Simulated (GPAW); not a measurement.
# Work function of 1T-BiSCl monolayer at several levels, part 2 of 2

Wanted: work functions and dipole of 1T-BiSCl monolayer, with the cost of each level. Where a layer proves gapped, the work function hangs on where the smearing puts the Fermi level, and the band edges take its place.

GPAW 26.7.0; GPAW, PAW setups; layer in a repeated cell with vacuum, relaxation of atoms and in-plane cell (the session's first sound run).

So far, upper work function (eV): step 3 (plane waves, PBE) 5.77; step 5 (OptPBE vdW: xc = "optPBE-vdW", GPAW, PAW setups, GPAW) 5.96; step 6 (self-consistent run: xc = "vdW-DF2", GPAW, PAW setups, GPAW) 6.14; step 7 (self-consistent run: xc = "revPBE") 5.66; step 8 (self-consistent run: xc = "LDA") 6.05.

## Step 9: Real-space grid: mode = "fd"

Level of this step: GPAW, PAW setups; slab in vacuum (GPAW).

A real-space grid is a second complete basis, so it checks the plane-wave result.

run.py

```python
import json
import numpy as np
from ase import Atoms
from gpaw import GPAW

slab = Atoms(
    ['Cl', 'Bi', 'S'],
    positions=[
        [2.03160, 1.17294, 8.00000],
        [0.00000, -0.00000, 9.76086],
        [-0.00000, 2.34588, 11.18582]],
    cell=[[4.06319, -0.0, 0.0], [-2.0316, 3.51882, 0.0], [0.0, 0.0, 19.1858]],
    pbc=[True, True, False])

slab.calc = GPAW(mode='fd', h=0.18, xc='PBE', kpts={'size': (9, 9, 1), 'gamma': True},
                 occupations={'name': 'fermi-dirac', 'width': 0.05}, nbands='160%',
                 convergence={'density': 1e-05}, maxiter=200,
                 poissonsolver={'dipolelayer': 'xy'},
                 symmetry={'tolerance': 1e-3}, txt='slab.txt')
result = {}
energy = slab.get_potential_energy()
fermi = slab.calc.get_fermi_level()
v = slab.calc.get_electrostatic_potential().mean((0, 1)) - fermi
n = slab.calc.get_pseudo_density().mean((0, 1))
L = slab.cell[2, 2]
z = np.arange(len(v)) * L / len(v)
low, high = slab.positions[:, 2].min(), slab.positions[:, 2].max()
below, above = np.interp([low - 5.8, high + 5.8], z, v)
slopes = [np.interp(x, z, np.gradient(v, z)) for x in (low - 5.8, high + 5.8)]
eps = np.array([[slab.calc.get_eigenvalues(k, s) for k in range(len(slab.calc.get_ibz_k_points()))]
                for s in range(slab.calc.get_number_of_spins())]) - fermi
top, bottom = eps[eps < 0].max(), eps[eps > 0].min()
dipole = slab.get_dipole_moment()[2]
print(f'energy {energy:.4f} eV, Fermi level {fermi:.4f} eV, dipole {dipole:.5f} e A')
print(f'potential 5.8 A off the faces, from the Fermi level: lower {below:.4f} eV, upper {above:.4f} eV')
print(f'slope of the potential there: lower {slopes[0]:.5f}, upper {slopes[1]:.5f} eV/A')
print(f'nearest levels on the mesh: {top:.4f} and {bottom:.4f} eV')
print('magnetic moment', round(slab.get_magnetic_moment(), 3))
result.update(energy=energy, fermi=fermi, dipole=dipole, below=below, above=above, slopes=slopes, edges=[top, bottom],
              z=z.tolist(), v=v.tolist(), n=n.tolist(), positions=slab.positions.tolist(),
              forces=slab.get_forces(apply_constraint=False).tolist(), moments=slab.get_magnetic_moments().tolist())
json.dump(result, open('result.json', 'w'))
```

Run with:

```
$ OMP_NUM_THREADS=1 OPENBLAS_NUM_THREADS=1 python run.py
```

Output:

```text
energy -12.4565 eV, Fermi level -5.9136 eV, dipole 0.02269 e A
potential 5.8 A off the faces, from the Fermi level: lower 6.0572 eV, upper 5.7701 eV
slope of the potential there: lower -0.00000, upper 0.00000 eV/A
nearest levels on the mesh: -0.9436 and 0.8349 eV
magnetic moment 0.0
```

It took 95 s on 1 thread of Arm Neoverse V1, shared host; peak memory 0.5 GiB.

This step gave:

| Quantity | Value |
| --- | --- |
| dipole along the normal | 0.02269 e·Å |
| levels nearest the Fermi level on the mesh | -0.9436, 0.8349 eV from the Fermi level |
| upper work function | 5.770 eV |
| lower work function | 6.057 eV |
| upper ionisation energy | 6.714 eV |

The electrostatic potential energy of an electron (without an applied field's), less the Fermi level, planar mean by z:

```tsv
z (Å)	electrostatic potential energy of an electron (without an applied field's), less the Fermi level, planar mean (eV)
0.0	5.91
0.5	6.06
1.0	6.06
1.5	6.06
2.0	6.06
2.5	6.06
3.0	6.06
3.5	6.06
4.0	6.06
4.5	6.06
5.0	6.06
5.5	6.05
6.0	6.02
6.5	5.85
7.0	4.95
7.5	0.270
8.0	-9.34
8.5	-2.21
9.0	-2.87
9.5	-12.7
10.0	-13.4
10.5	-5.50
11.0	-9.29
11.5	-4.78
12.0	3.14
12.5	5.21
13.0	5.65
13.5	5.74
14.0	5.76
14.5	5.77
15.0	5.77
15.5	5.77
16.0	5.77
16.5	5.77
17.0	5.77
17.5	5.77
18.0	5.77
18.5	5.77
19.0	5.77
```

The highest filled level lies 0.944 eV under the Fermi level, so the ionisation energy from the upper face is 5.770 + 0.944 = 6.714 eV, against 6.717 eV in the base run.

## Step 10: Atomic orbitals: mode = "lcao"

Atom-centred orbitals end a few angstrom from the surface, which tests how much the density's tail matters.

Edit run.py of step 9 so:

```diff
@@ -14,4 +14,4 @@
 
-slab.calc = GPAW(mode='fd', h=0.18, xc='PBE', kpts={'size': (9, 9, 1), 'gamma': True},
-                 occupations={'name': 'fermi-dirac', 'width': 0.05}, nbands='160%',
+slab.calc = GPAW(mode='lcao', basis='dzp', h=0.18, xc='PBE', kpts={'size': (9, 9, 1), 'gamma': True},
+                 occupations={'name': 'fermi-dirac', 'width': 0.05}, nbands='120%',
                  convergence={'density': 1e-05}, maxiter=200,
```

Output:

```text
energy -10.8261 eV, Fermi level -5.7033 eV, dipole 0.01136 e A
potential 5.8 A off the faces, from the Fermi level: lower 5.7751 eV, upper 5.6315 eV
slope of the potential there: lower -0.00000, upper -0.00000 eV/A
nearest levels on the mesh: -0.9557 and 0.8454 eV
magnetic moment 0.0
```

It took 19 s on 1 thread; peak memory 0.28 GiB.

This step gave:

```yaml
dipole_along_the_normal: 0.01136 e·Å
levels_nearest_the_fermi_level_on_the_mesh: -0.9557, 0.8454 eV from the Fermi level
upper_work_function: 5.631 eV
lower_work_function: 5.775 eV
upper_ionisation_energy: 6.587 eV
```

The highest filled level lies 0.956 eV under the Fermi level, so the ionisation energy from the upper face is 5.631 + 0.956 = 6.587 eV, against 6.717 eV in the base run.

## Step 11: Cost and result by level

Times are for 1 thread of Arm Neoverse V1, shared host. The series side by side:

```tsv
no.	run	upper ionisation energy (eV)	time	memory (GiB)
1	pw	6.717	24 s	0.21
2	RPBE	6.648	26 s	0.21
3	optPBE vdW	6.928	38 s	0.4
4	vdW DF2	7.091	36 s	0.4
5	revPBE	6.640	25 s	0.21
6	LDA	6.907	24 s	0.21
7	fd	6.714	95 s	0.5
8	lcao	6.587	19 s	0.28
```

## Step 12: Side by side

Results and costs are gathered.

This step: comparison of work functions, dipole and cost (GPAW 26.7.0).

Ladder, by row:

```tsv
step	code	work function, upper (eV)	work function, lower (eV)	dipole (e Å)	wall time (s)	peak memory (GiB)	threads
pw	GPAW	5.771	6.057	0.02259	24.27	0.21	1
RPBE	GPAW	5.651	5.929	0.02202	26.18	0.21	1
optPBE-vdW	GPAW	5.963	6.239	0.02186	38.04	0.4	1
vdW-DF2	GPAW	6.143	6.427	0.02248	35.64	0.4	1
revPBE	GPAW	5.656	5.934	0.02201	25.37	0.21	1
LDA	GPAW	6.047	6.363	0.02503	23.51	0.21	1
fd	GPAW	5.77	6.057	0.02269	95.31	0.5	1
lcao	GPAW	5.631	5.775	0.01136	18.69	0.28	1
```

## Step 13: A changed run

One more run, with changed settings.

This step: GPAW, PAW setups; slab in vacuum (GPAW 26.7.0).

Edit run.py of step 10 so:

```diff
@@ -3,3 +3,4 @@
 from ase import Atoms
-from gpaw import GPAW
+from gpaw import GPAW, PW
+from gpaw.external import ConstantElectricField
 
@@ -14,6 +15,7 @@
 
-slab.calc = GPAW(mode='lcao', basis='dzp', h=0.18, xc='PBE', kpts={'size': (9, 9, 1), 'gamma': True},
-                 occupations={'name': 'fermi-dirac', 'width': 0.05}, nbands='120%',
-                 convergence={'density': 1e-05}, maxiter=200,
+slab.calc = GPAW(mode=PW(400), xc='PBE', kpts={'size': (9, 9, 1), 'gamma': True},
+                 occupations={'name': 'fermi-dirac', 'width': 0.05}, nbands='160%',
+                 convergence={'density': 1e-05}, maxiter=50,
                  poissonsolver={'dipolelayer': 'xy'},
+                 external=ConstantElectricField(3.0, [0, 0, 1]),
                  symmetry={'tolerance': 1e-3}, txt='slab.txt')
```

Output:

```text
energy -14.9853 eV, Fermi level -6.3651 eV, dipole 2.09390 e A
potential 5.8 A off the faces, from the Fermi level: lower 24.3297 eV, upper -0.4572 eV
slope of the potential there: lower -1.74231, upper 0.03167 eV/A
nearest levels on the mesh: -0.0014 and 0.1551 eV
magnetic moment 0.0
```

It took 2.1 min on 1 thread; peak memory 0.32 GiB.

The run finished. A setting was moved off its sound value on purpose, so it serves as a test and not as the result.

The fault put into the input: a field far too strong (field = 3.0).

The two runs compared:

```tsv
quantity	this run	sound run	difference
dipole along the normal (e·Å)	2.0939	0.022590	2.07
```

One result that differs is the dipole along the normal, 2.09 e·Å against 0.0226 e·Å.

## Step 14: What came out

| Quantity | Value |
| --- | --- |
| work function, upper and lower face (Fermi level placed in the gap by the smearing) | 5.771 and 6.057 eV |
| ionisation energy from the upper face (highest filled level on the mesh) | 6.72 eV |
| electron affinity from the upper face (lowest empty Kohn-Sham level on the mesh) | 4.94 eV |
| dipole along the normal | 0.0226 e Å |

With plane waves and PBE the ionisation energy from the upper face is 6.72 eV and the Kohn-Sham electron affinity 4.94 eV. The two faces differ by 0.29 eV, the step that the slab's dipole makes (e p/(ε0 A) gives 0.29 eV), so the dipole layer is needed. The levels nearest the Fermi level on the mesh lie 1.78 eV apart, so the slab is gapped there: the smearing puts the Fermi level inside the gap, and from either face the ionisation energy is the work function plus 0.95 eV. Both are Kohn-Sham levels on the mesh, and semilocal gaps are too small, so the affinity tends to come out too large and the ionisation energy too small. Work functions of a gapped slab move with the place of the Fermi level in the gap; over the runs without a planted fault the highest filled level on the mesh lies 6.59 (lcao) to 7.09 eV (vdW-DF2) under the upper vacuum level. With elements this heavy, spin-orbit coupling can move band edges by tenths of an eV. The relaxation of atoms and cell ran in a fully periodic cell without the dipole layer, so the atoms of this polar layer felt a small spurious field. The layer's cell and atoms come from the relaxation; spin-orbit coupling and temperature are left out.

[Logs are printed without paths, hosts, clocks, repeated set-up lines and the standing remarks that a program may print on its own settings, such as how far it seeks lower states.]

[Hosts, paths, dates, database ids (printed as entryN), source tags and the programs' standing remarks are cut or masked in the printed files.]
